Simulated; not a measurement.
# 1T-PtSSe 3 layers, AA: dipole of the cell against applied field, fitted and tested on a withheld row

System: 1T-PtSSe 3 layers, AA, 3 Se, 3 Pt and 3 S in the cell. Cell as run: a = 3.657, b = 3.657, c = 30.126 Å, angles 90.0, 90.0, 120.0°, 9 atoms. From the study “3-layer 1T-PtSSe (AA) in a perpendicular field”.

Method: plane-wave DFT, PBE-D3(BJ), built-in PAW (set soft_1); response to a field along the normal, atoms held; PAW set soft_1. The program's warnings: xc potential rough in thin density. There is no gap over 0.03 eV, with or without the field. The main runs have no spin polarisation; a magnetic state could lie lower and would change these results. Spin-orbit coupling is left out, which matters for the bands of elements this heavy.

The table, with one value held back:

| applied field (V/Å) | dipole of the cell (e·Å) |
| --- | --- |
| -0.1 | -0.1729 |
| 0 | ? |
| 0.1 | 0.0070 |
| 0.2 | 0.0971 |
| 0.3 | 0.1874 |

Q: Fit the rows given and predict the dipole of the cell at applied field = 0 V/Å.

**Law.** In a weak field the induced dipole is proportional to the field, so the points should lie on a straight line whose intercept is the permanent dipole. In symbols, p = c0 + c1 F, with dipole of the cell in e·Å.

**Fit.** Least squares on 4 rows: the means are 0.125 for F and 0.02965 for the value; the sums about the means are Sxx = 0.0875 and Sxy = 0.078805. So c1 = Sxy/Sxx = 0.900629 and c0 = 0.02965 − c1 × 0.125 = -0.082929.

| applied field (V/Å) | computed | fit | computed − fit |
| --- | --- | --- | --- |
| -0.1 | -0.1729 | -0.17299 | 0.00009 |
| 0.1 | 0.0070 | 0.00713 | -0.00013 |
| 0.2 | 0.0971 | 0.09720 | -0.00010 |
| 0.3 | 0.1874 | 0.18726 | 0.00014 |

The slope, 0.901 e Å²/V, is the response of the cell; times 14.40 eV Å it is a polarisability volume α of 13 Å³. Over the cell's area of 11.58 Å², 4πα/A = 14.1 Å, which in a slab model is d (1 − 1/ε).

**Prediction.** At applied field = 0 V/Å the law predicts -0.08293 e·Å. The computed value is -0.0830 e·Å, within one unit of its last digit of the prediction. The row lies between fitted rows, so this is an interpolation. The miss is of the size of the rounding of the printed values.

Measured cost of this study's runs, whether or not they are used above (PBE-D3(BJ), PtSeS, 9 atoms, k-mesh 18×18×1, cutoff 420 eV), all on 4 threads of Arm Neoverse V1, shared host:

| run | runs | wall time |
| --- | --- | --- |
| SCF, bands and DOS | 1 | 73 s |
| SCF and bands | 4 | 72 to 76 s each |

[Hosts, paths, dates, database ids (printed as entryN), source tags and the programs' standing remarks are cut or masked in the printed files.]

[Maps of the electrostatic potential energy from the program leave out the sawtooth potential of an applied field or a dipole correction, so their vacuum need not be flat; planar profiles and work functions include it.]
